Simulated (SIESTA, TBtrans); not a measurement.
**1 layer of Ir in Au(111), on the host's in-plane sites: electron transport, first of a series**

How does the conductance change along a series of junctions, the first being 1 layer of Ir in Au(111), on the host's in-plane sites? The current runs along the third cell vector; the first and last atoms are layers of the leads.

Method: LDA, numerical atomic orbitals (SZP), PseudoDojo norm-conserving files converted to PSML; Green functions with half-infinite leads, in the first sound run; inputs show where later runs differ, in SIESTA 5.4.2 and TBtrans 5.4.2.

Report form: the programs' logs are mostly left out.

### 1. Set-up

The cell holds 15 atoms: 14 Au and 1 Ir. Cell: a = 2.949 Å, b = 2.949 Å, c = 35.630 Å, α = 90.0°, β = 90.0°, γ = 60.0°. Regions: left electrode layer, 3 atoms (3 Au); scattering region, 9 atoms (8 Au and 1 Ir); right electrode layer, 3 atoms (3 Au). The structure's axis is c.

Structure file:

```cif
data_structure
_symmetry_space_group_name_H-M 'P 1'
_symmetry_Int_Tables_number 1
_cell_length_a 2.9486
_cell_length_b 2.9486
_cell_length_c 35.6301
_cell_angle_alpha 90.000
_cell_angle_beta 90.000
_cell_angle_gamma 60.000
_cell_volume 268.28
loop_
_atom_site_label
_atom_site_type_symbol
_atom_site_fract_x
_atom_site_fract_y
_atom_site_fract_z
_atom_site_occupancy
Au1 Au 0.00000 0.00000 0.03379 1
Au2 Au 0.33333 0.33333 0.10136 1
Au3 Au 0.66667 0.66667 0.16893 1
Au4 Au 0.00000 0.00000 0.23650 1
Au5 Au 0.33333 0.33333 0.30407 1
Au6 Au 0.66667 0.66667 0.37164 1
Ir7 Ir 0.00000 0.00000 0.43243 1
Au8 Au 0.33333 0.33333 0.49322 1
Au9 Au 0.66667 0.66667 0.56079 1
Au10 Au 0.00000 0.00000 0.62836 1
Au11 Au 0.33333 0.33333 0.69593 1
Au12 Au 0.66667 0.66667 0.76350 1
Au13 Au 0.00000 0.00000 0.83107 1
Au14 Au 0.33333 0.33333 0.89864 1
Au15 Au 0.66667 0.66667 0.96621 1
```

### 2. Bulk run of the lead

The half-infinite leads enter through self-energies, which come from the Hamiltonian of one bulk principal layer. This run also gives the lead's Fermi level, to which the junction is matched.

Input file ELEC.fdf:

```
SystemLabel ELEC
NumberOfAtoms 3
NumberOfSpecies 2
%block ChemicalSpeciesLabel
  1 79 Au
  2 77 Ir
%endblock ChemicalSpeciesLabel
LatticeConstant 1.0 Ang
%block LatticeVectors
  2.948635 0.000000 0.000000
  1.474318 2.553593 0.000000
  0.000000 0.000000 7.222652
%endblock LatticeVectors
AtomicCoordinatesFormat Ang
%block AtomicCoordinatesAndAtomicSpecies
  0.000000 0.000000 1.203775 1
  1.474318 0.851198 3.611326 1
  2.948635 1.702395 6.018877 1
%endblock AtomicCoordinatesAndAtomicSpecies
XC.Functional LDA
XC.Authors PW92
PAO.BasisSize SZP
PAO.EnergyShift 0.01 Ry
PAO.SplitNorm 0.15
Mesh.Cutoff 300 Ry
ElectronicTemperature 300 K
Spin non-polarized
MaxSCFIterations 200
SCF.MustConverge true
SCF.DM.Tolerance 0.0001
SCF.H.Tolerance 0.001 eV
SCF.Mixer.Method Pulay
SCF.Mixer.Weight 0.05
SCF.Mixer.History 10
WriteMullikenPop 1
%block kgrid.MonkhorstPack
  10 0 0 0.0
  0 10 0 0.0
  0 0 14 0.0
%endblock kgrid.MonkhorstPack
Diag.ParallelOverK true
TS.HS.Save true
TS.DE.Save true
```

Started as:

```sh
$ OMP_NUM_THREADS=1 mpirun -n 2 siesta ELEC.fdf > s0.lead.out
```

Wall time 7.3 s (2 MPI ranks of Arm Neoverse V2, shared host); peak memory 0.35 GiB.

Numbers from this step:

| Property | Result |
| --- | --- |
| free energy | -12039.9635 eV |
| Fermi energy | -1.954 eV |
| orbitals | 39 |
| largest coupling past the next principal layer | 0 eV |

SIESTA lists orbital radii in bohr. The longest on the lead's atoms, 6.06 bohr, is 3.21 Å, so two such orbitals overlap up to 6.41 Å; the nearest atoms of layers two apart are 9.78 Å apart. The projectors of the pseudopotentials let the Hamiltonian reach a little farther than the overlap.

A principal layer may touch only the next one. The stored Hamiltonian has no element past the next layer.

### 3. The junction at zero bias, 15 atoms, case layers 1

This step: LDA, numerical atomic orbitals (SZP), PseudoDojo norm-conserving files converted to PSML; periodic run of the junction (SIESTA 5.4.2).

The junction runs as a periodic cell, and its Hamiltonian is saved for the transmission.

Input file DEV.fdf:

```
SystemLabel DEV
NumberOfAtoms 15
NumberOfSpecies 2
%block ChemicalSpeciesLabel
  1 79 Au
  2 77 Ir
%endblock ChemicalSpeciesLabel
LatticeConstant 1.0 Ang
%block LatticeVectors
  2.948635 0.000000 0.000000
  1.474318 2.553593 0.000000
  0.000000 0.000000 35.630130
%endblock LatticeVectors
AtomicCoordinatesFormat Ang
%block AtomicCoordinatesAndAtomicSpecies
  0.000000 0.000000 1.203775 1
  1.474318 0.851198 3.611326 1
  2.948635 1.702395 6.018877 1
  0.000000 0.000000 8.426427 1
  1.474318 0.851198 10.833978 1
  2.948635 1.702395 13.241528 1
  0.000000 0.000000 15.407514 2
  1.474318 0.851198 17.573500 1
  2.948635 1.702395 19.981051 1
  0.000000 0.000000 22.388602 1
  1.474318 0.851198 24.796152 1
  2.948635 1.702395 27.203703 1
  0.000000 0.000000 29.611253 1
  1.474318 0.851198 32.018804 1
  2.948635 1.702395 34.426355 1
%endblock AtomicCoordinatesAndAtomicSpecies
XC.Functional LDA
XC.Authors PW92
PAO.BasisSize SZP
PAO.EnergyShift 0.01 Ry
PAO.SplitNorm 0.15
Mesh.Cutoff 300 Ry
ElectronicTemperature 300 K
Spin non-polarized
MaxSCFIterations 200
SCF.MustConverge true
SCF.DM.Tolerance 0.0001
SCF.H.Tolerance 0.001 eV
SCF.Mixer.Method Pulay
SCF.Mixer.Weight 0.05
SCF.Mixer.History 10
WriteMullikenPop 1
%block kgrid.MonkhorstPack
  10 0 0 0.0
  0 10 0 0.0
  0 0 2 0.0
%endblock kgrid.MonkhorstPack
%block TS.Elecs
  Left
  Right
%endblock TS.Elecs
%block TS.Elec.Left
  HS ELEC.TSHS
  DM-init bulk
  chemical-potential Left
  semi-inf-direction -A3
  electrode-position 1
  bulk true
  Eta 0.0001 eV
  Out-of-core true
  tbt.Out-of-core false
%endblock TS.Elec.Left
%block TS.Elec.Right
  HS ELEC.TSHS
  DM-init bulk
  chemical-potential Right
  semi-inf-direction +A3
  electrode-position end -1
  bulk true
  Eta 0.0001 eV
  Out-of-core true
  tbt.Out-of-core false
%endblock TS.Elec.Right
%block TS.ChemPots
  Left
  Right
%endblock TS.ChemPots
%block TS.ChemPot.Left
  mu V/2
  contour.eq
    begin
      C-Left
      T-Left
    end
%endblock TS.ChemPot.Left
%block TS.Contour.C-Left
  part circle
  from -130.0 eV + V/2 to -10 kT + V/2
  points 40
  method g-legendre
%endblock TS.Contour.C-Left
%block TS.Contour.T-Left
  part tail
  from prev to inf
  points 10
  method g-fermi
%endblock TS.Contour.T-Left
%block TS.ChemPot.Right
  mu -V/2
  contour.eq
    begin
      C-Right
      T-Right
    end
%endblock TS.ChemPot.Right
%block TS.Contour.C-Right
  part circle
  from -130.0 eV - V/2 to -10 kT - V/2
  points 40
  method g-legendre
%endblock TS.Contour.C-Right
%block TS.Contour.T-Right
  part tail
  from prev to inf
  points 10
  method g-fermi
%endblock TS.Contour.T-Right
TS.Elecs.Neglect.Principal true
TS.Contours.Eq.Pole 2.5 eV
%block TS.Contours.nEq
  neq
%endblock TS.Contours.nEq
%block TS.Contour.nEq.neq
  part line
  from -|V|/2 - 5 kT to |V|/2 + 5 kT
  delta 0.02 eV
  method mid-rule
%endblock TS.Contour.nEq.neq
Diag.ParallelOverK true
SaveElectrostaticPotential true
DM.UseSaveDM true
SolutionMethod diagon
TS.HS.Save true
```

Started as:

```sh
$ OMP_NUM_THREADS=1 mpirun -n 2 siesta DEV.fdf > s0.scf0.out
```

It took 80 s on 2 MPI ranks; peak memory 0.48 GiB.

Numbers from this step:

| Quantity | Value |
| --- | --- |
| free energy | -59311.8429 eV |
| Fermi energy | -1.912 eV |
| orbitals | 195 |
| lead step | -0.02849 eV |

This run is periodic; the leads' self-energies come in only at the next step. Counted from each run's Fermi level, the end layer's on-site energies lie 0.028 eV from those of the bulk electrode, a small step on average.

### 4. T(E) at 0 V, 15 atoms, case layers 1

This step: LDA, numerical atomic orbitals (SZP), PseudoDojo norm-conserving files converted to PSML; Hamiltonian of the periodic cell between leads' self-energies (TBtrans 5.4.2).

T(E) comes from the Green function of the saved Hamiltonian with both leads attached, energy by energy.

Input file TBT.fdf:

```
TS.Voltage 0 eV
TBT.HS DEV.TSHS
%block TBT.k
  18 0 0 0.0
  0 18 0 0.0
  0 0 1 0.0
%endblock TBT.k
%block TBT.Contour.line
  from -1.02 eV to 1.02 eV
  delta 0.04 eV
  method mid-rule
%endblock TBT.Contour.line
TBT.T.Bulk true
TBT.DOS.Gf true
TBT.T.Eig 0
TBT.Elecs.Eta 0.0001 eV
%include DEV.fdf
```

Started as:

```sh
$ OMP_NUM_THREADS=1 mpirun -n 2 tbtrans TBT.fdf > s0.tbt0.out
```

The job ended after 32 s (2 MPI ranks; peak memory 0.17 GiB).

Numbers from this step:

```
transmission at the Fermi level : 0.6055
open channels of the lead       : 0.8053
conductance                     : 0.6194 G₀
conductance per area            : 6.37e14 S/m²
thermopower                     : -11.39 μV/K
```

One spin. The transmission by energy, zero at the Fermi level:

energy (eV), transmission and a bar from the least value:
```
   -1.000      0.467 ####
   -0.920      0.465 ####
   -0.880      0.452 ###
   -0.800      0.425 
   -0.720      0.431 #
   -0.640      0.436 #
   -0.600      0.435 #
   -0.520      0.474 #####
   -0.440      0.468 #####
   -0.360      0.461 ####
   -0.320      0.480 ######
   -0.240      0.509 #########
   -0.160      0.518 ##########
   -0.120      0.533 ###########
   -0.040      0.575 ################
    0.000      0.606 ###################
    0.040      0.686 ############################
    0.120      0.700 #############################
    0.160      0.700 #############################
    0.240      0.698 #############################
    0.320      0.693 #############################
    0.360      0.689 ############################
    0.440      0.678 ###########################
    0.520      0.636 #######################
    0.600      0.676 ###########################
    0.640      0.686 ############################
    0.720      0.698 #############################
    0.800      0.706 ##############################
    0.880      0.702 ##############################
    0.920      0.696 #############################
    1.000      0.674 ###########################
```

At the mean Fermi level; k in fractions of b1, b2. Transmission by k, the first 40 of 164 rows:

```csv
k1,k2,weight,t
-0.4444,1.98e-17,0.006173,0.9391
-0.3889,-1.18e-17,0.006173,0.9985
-0.3333,2.73e-17,0.006173,0.9967
-0.2778,9.77e-18,0.006173,0.9561
-0.2222,9.89e-18,0.006173,0.8519
-0.1667,1.37e-17,0.006173,0.6562
-0.1111,4.95e-18,0.006173,0.3006
-0.05556,2.47e-18,0.006173,1.41e-10
0,0,0.003086,8.00e-11
0.5,1.93e-17,0.003086,0.8099
-0.4444,0.05556,0.006173,0.6936
-0.3889,0.05556,0.006173,0.8779
-0.3333,0.05556,0.006173,0.9992
-0.2778,0.05556,0.006173,0.9909
-0.2222,0.05556,0.006173,0.8798
-0.1667,0.05556,0.006173,0.5432
-0.1111,0.05556,0.006173,0.1139
-0.05556,0.05556,0.006173,0.006214
0,0.05556,0.006173,1.41e-10
0.05556,0.05556,0.006173,1.41e-10
0.1111,0.05556,0.006173,0.006214
0.1667,0.05556,0.006173,0.1138
0.2222,0.05556,0.006173,0.543
0.2778,0.05556,0.006173,0.8796
0.3333,0.05556,0.006173,0.9891
0.3889,0.05556,0.006173,0.9991
0.4444,0.05556,0.006173,0.8781
0.5,0.05556,0.006173,0.6935
-0.4444,0.1111,0.006173,1.69e-12
-0.3889,0.1111,0.006173,0.159
-0.3333,0.1111,0.006173,0.979
-0.2778,0.1111,0.006173,0.9963
-0.2222,0.1111,0.006173,0.8552
-0.1667,0.1111,0.006173,0.7493
-0.1111,0.1111,0.006173,0.4785
-0.05556,0.1111,0.006173,0.1138
0,0.1111,0.006173,0.3006
0.05556,0.1111,0.006173,0.006215
0.1111,0.1111,0.006173,0.3006
0.1667,0.1111,0.006173,0.1139
```

Mulliken DOS an atom, one spin over height of the atomic layer and energy from the Fermi level.

Values in states/eV, 22 rows by 9 columns, each cell a mean:
```
0.16 0.15 0.12 0.47 0.12 0.15 0.16 0.12 0.11
0.18 0.16 0.11 0.34 0.11 0.15 0.18 0.17 0.13
0.18 0.14 0.10 0.23 0.10 0.14 0.19 0.22 0.20
0.11 0.10 0.10 0.25 0.10 0.11 0.11 0.12 0.12
0.10 0.11 0.11 0.40 0.11 0.11 0.10 0.12 0.10
0.11 0.11 0.12 0.87 0.12 0.11 0.11 0.12 0.12
0.11 0.11 0.10 0.37 0.10 0.11 0.11 0.12 0.12
0.10 0.11 0.09 0.23 0.09 0.11 0.10 0.11 0.11
0.11 0.11 0.10 0.25 0.10 0.11 0.11 0.11 0.11
0.11 0.12 0.11 0.35 0.11 0.12 0.12 0.11 0.12
0.13 0.13 0.16 0.97 0.16 0.13 0.13 0.11 0.13
0.15 0.13 0.17 1.20 0.17 0.13 0.15 0.13 0.12
0.17 0.14 0.16 0.82 0.16 0.14 0.18 0.15 0.12
0.22 0.15 0.16 0.73 0.16 0.14 0.21 0.24 0.22
0.14 0.11 0.16 0.76 0.16 0.11 0.15 0.18 0.19
0.10 0.09 0.12 0.49 0.12 0.09 0.10 0.10 0.10
0.10 0.09 0.12 0.67 0.12 0.09 0.10 0.09 0.09
0.10 0.09 0.11 0.49 0.11 0.09 0.10 0.09 0.09
0.10 0.09 0.12 0.48 0.13 0.09 0.10 0.09 0.09
0.10 0.11 0.14 0.48 0.14 0.11 0.10 0.10 0.10
0.12 0.12 0.12 0.38 0.12 0.12 0.12 0.12 0.12
0.13 0.20 0.35 2.07 0.35 0.20 0.14 0.13 0.13
```
Columns: height of the atomic layer (Å) from 8.43 to 27.2 (not evenly spaced); rows upwards: energy from the Fermi level (eV) from -1 to 1.

One spin. The open channels of the lead by energy, zero at the Fermi level:

```csv
energy (eV),open channels of the lead
-1.000,0.669
-0.920,0.670
-0.800,0.670
-0.720,0.670
-0.600,0.676
-0.520,0.713
-0.440,0.713
-0.320,0.750
-0.240,0.805
-0.160,0.805
-0.040,0.805
0.000,0.805
0.040,0.805
0.160,0.805
0.240,0.805
0.320,0.805
0.440,0.805
0.520,0.805
0.600,0.802
0.720,0.805
0.800,0.879
0.920,0.879
1.000,0.879
```

One spin; device region. Density of states, device against energy, zero at the Fermi level; read off at these points:

```csv
energy (eV),"density of states, device (states/eV)"
-1.000,4.89
-0.920,1.36
-0.800,1.38
-0.720,1.34
-0.600,1.19
-0.520,1.70
-0.440,1.25
-0.320,2.00
-0.280,2.56
-0.240,2.15
-0.160,2.09
-0.040,2.51
0.000,2.65
0.040,2.19
0.160,1.21
0.240,1.10
0.320,1.05
0.440,1.33
0.480,1.89
0.520,1.85
0.600,1.23
0.720,1.17
0.800,1.61
0.920,1.58
1.000,1.50
```

The conductance is 0.619 G0. By hand: With G0 = 2e²/h = 77.48 µS, G = 0.619 × 77.48 µS = 48.0 µS, a resistance of 20.8 kΩ a cell. Mott's formula S = −(π²k²T/3e) d ln T/dE has the factor 7.33 µV/K × eV at 300 K; T(−0.05 eV) = 0.5679 and T(+0.05 eV) = 0.6889 give a slope of 1.93 per eV and S ≈ -14.2 µV/K, against -11.4 from the full integral. Per area that is a resistance of 0.00157 Ω µm², or 0.362 fΩ m² once the contact resistance of the lead's 0.8053 channels (thermal mean) is taken off.

### 5. Self-consistent junction, 0 V, 15 atoms, case layers 2

This step: LDA, numerical atomic orbitals (SZP), PseudoDojo norm-conserving files converted to PSML; periodic run of the junction (SIESTA 5.4.2).

System of this step: 2 layers of Ir in Au(111), on the host's in-plane sites. The cell holds 15 atoms: 13 Au and 2 Ir. Its edges and angles: a = 2.949 Å, b = 2.949 Å, c = 35.147 Å, α = 90.0°, β = 90.0°, γ = 60.0°. Regions: left electrode layer, 3 atoms (3 Au); scattering region, 9 atoms (7 Au and 2 Ir); right electrode layer, 3 atoms (3 Au). The structure's axis is c.

Changed here: layers 2.

Changes to DEV.fdf since step 3:

```diff
@@ -11,3 +11,3 @@
   1.474318 2.553593 0.000000
-  0.000000 0.000000 35.630130
+  0.000000 0.000000 35.147001
 %endblock LatticeVectors
@@ -22,10 +22,10 @@
   0.000000 0.000000 15.407514 2
-  1.474318 0.851198 17.573500 1
-  2.948635 1.702395 19.981051 1
-  0.000000 0.000000 22.388602 1
-  1.474318 0.851198 24.796152 1
-  2.948635 1.702395 27.203703 1
-  0.000000 0.000000 29.611253 1
-  1.474318 0.851198 32.018804 1
-  2.948635 1.702395 34.426355 1
+  1.474318 0.851198 17.331936 2
+  2.948635 1.702395 19.497922 1
+  0.000000 0.000000 21.905472 1
+  1.474318 0.851198 24.313023 1
+  2.948635 1.702395 26.720574 1
+  0.000000 0.000000 29.128124 1
+  1.474318 0.851198 31.535675 1
+  2.948635 1.702395 33.943225 1
 %endblock AtomicCoordinatesAndAtomicSpecies
```

Started as:

```sh
$ OMP_NUM_THREADS=1 mpirun -n 2 siesta DEV.fdf > s1.scf0.out
```

The job ended after 63 s (2 MPI ranks; peak memory 0.48 GiB).

Counted from each run's Fermi level, the end layer's on-site energies lie 0.0040 eV from those of the bulk electrode, a small step on average. The largest force on an atom between the electrode layers is 1.0 eV/Å, so this geometry lies well off its minimum at this level.

### 6. Transmission at zero bias, 15 atoms, case layers 2

This step: LDA, numerical atomic orbitals (SZP), PseudoDojo norm-conserving files converted to PSML; Hamiltonian of the periodic cell between leads' self-energies (TBtrans 5.4.2).

TBT.fdf is that of step 4.

Started as:

```sh
$ OMP_NUM_THREADS=1 mpirun -n 2 tbtrans TBT.fdf > s1.tbt0.out
```

The job ended after 32 s (2 MPI ranks; peak memory 0.18 GiB).

One spin. The transmission by energy, zero at the Fermi level:

energy (eV), transmission and a bar from the least value:
```
   -1.000      0.512 #################
   -0.960      0.512 #################
   -0.880      0.494 ###############
   -0.840      0.476 ############
   -0.800      0.466 ###########
   -0.720      0.459 ##########
   -0.680      0.454 ##########
   -0.640      0.457 ##########
   -0.560      0.472 ############
   -0.520      0.484 #############
   -0.480      0.489 ##############
   -0.440      0.476 ############
   -0.400      0.463 ###########
   -0.360      0.432 #######
   -0.280      0.521 ##################
   -0.240      0.557 #######################
   -0.200      0.549 ######################
   -0.120      0.550 ######################
   -0.080      0.545 #####################
   -0.040      0.544 #####################
    0.000      0.528 ###################
    0.040      0.529 ###################
    0.080      0.479 #############
    0.120      0.452 #########
    0.200      0.421 #####
    0.240      0.409 ####
    0.280      0.402 ###
    0.360      0.401 ###
    0.400      0.378 
    0.440      0.396 ##
    0.520      0.390 #
    0.560      0.389 #
    0.640      0.393 ##
    0.680      0.412 ####
    0.720      0.448 #########
    0.800      0.546 #####################
    0.840      0.574 #########################
    0.880      0.586 ##########################
    0.960      0.612 ##############################
    1.000      0.615 ##############################
```

The conductance is 0.528 G0, 15 % under that of the case layers 1. Per area that is a resistance of 0.00184 Ω µm², or 0.633 fΩ m² once the contact resistance of the lead's 0.8053 channels (thermal mean) is taken off.

### 7. The junction at zero bias, 15 atoms, case layers 3

This step: LDA, numerical atomic orbitals (SZP), PseudoDojo norm-conserving files converted to PSML; periodic run of the junction (SIESTA 5.4.2).

System of this step: 3 layers of Ir in Au(111), on the host's in-plane sites. The cell holds 15 atoms: 12 Au and 3 Ir. Its edges and angles: a = 2.949 Å, b = 2.949 Å, c = 34.664 Å, α = 90.0°, β = 90.0°, γ = 60.0°. Regions: left electrode layer, 3 atoms (3 Au); scattering region, 9 atoms (6 Au and 3 Ir); right electrode layer, 3 atoms (3 Au). The structure's axis is c.

Changed here: layers 3.

Changes to DEV.fdf since step 5:

```diff
@@ -11,3 +11,3 @@
   1.474318 2.553593 0.000000
-  0.000000 0.000000 35.147001
+  0.000000 0.000000 34.663871
 %endblock LatticeVectors
@@ -23,9 +23,9 @@
   1.474318 0.851198 17.331936 2
-  2.948635 1.702395 19.497922 1
-  0.000000 0.000000 21.905472 1
-  1.474318 0.851198 24.313023 1
-  2.948635 1.702395 26.720574 1
-  0.000000 0.000000 29.128124 1
-  1.474318 0.851198 31.535675 1
-  2.948635 1.702395 33.943225 1
+  2.948635 1.702395 19.256357 2
+  0.000000 0.000000 21.422343 1
+  1.474318 0.851198 23.829894 1
+  2.948635 1.702395 26.237444 1
+  0.000000 0.000000 28.644995 1
+  1.474318 0.851198 31.052545 1
+  2.948635 1.702395 33.460096 1
 %endblock AtomicCoordinatesAndAtomicSpecies
```

Started as:

```sh
$ OMP_NUM_THREADS=1 mpirun -n 2 siesta DEV.fdf > s2.scf0.out
```

The job ended after 73 s (2 MPI ranks; peak memory 0.49 GiB).

Counted from each run's Fermi level, the end layer's on-site energies lie 0.024 eV from those of the bulk electrode, a small step on average. The largest force on an atom between the electrode layers is 1.9 eV/Å, so this geometry lies well off its minimum at this level.

### 8. T(E) at 0 V, 15 atoms, case layers 3

This step: LDA, numerical atomic orbitals (SZP), PseudoDojo norm-conserving files converted to PSML; Hamiltonian of the periodic cell between leads' self-energies (TBtrans 5.4.2).

TBT.fdf is that of step 6.

Started as:

```sh
$ OMP_NUM_THREADS=1 mpirun -n 2 tbtrans TBT.fdf > s2.tbt0.out
```

It took 33 s on 2 MPI ranks; peak memory 0.19 GiB.

One spin. Table of transmission by energy, zero at the Fermi level:

```csv
energy (eV),transmission
-1.000,0.373
-0.920,0.360
-0.800,0.391
-0.720,0.385
-0.600,0.387
-0.520,0.453
-0.440,0.469
-0.320,0.525
-0.240,0.565
-0.160,0.640
-0.040,0.606
0.000,0.643
0.040,0.594
0.160,0.547
0.240,0.617
0.320,0.635
0.440,0.613
0.520,0.585
0.600,0.618
0.720,0.587
0.800,0.589
0.920,0.588
1.000,0.581
```

The conductance is 0.614 G0, 0.87 % under that of the case layers 1. Per area that is a resistance of 0.00158 Ω µm², or 0.376 fΩ m² once the contact resistance of the lead's 0.8053 channels (thermal mean) is taken off.

[end of part 1 of 2]

[Logs are printed without paths, hosts, clocks, repeated set-up lines and the standing remarks that a program may print on its own settings, such as how far it seeks lower states.]

[Hosts, paths, dates, database ids (printed as entryN), source tags and the programs' standing remarks are cut or masked in the printed files.]
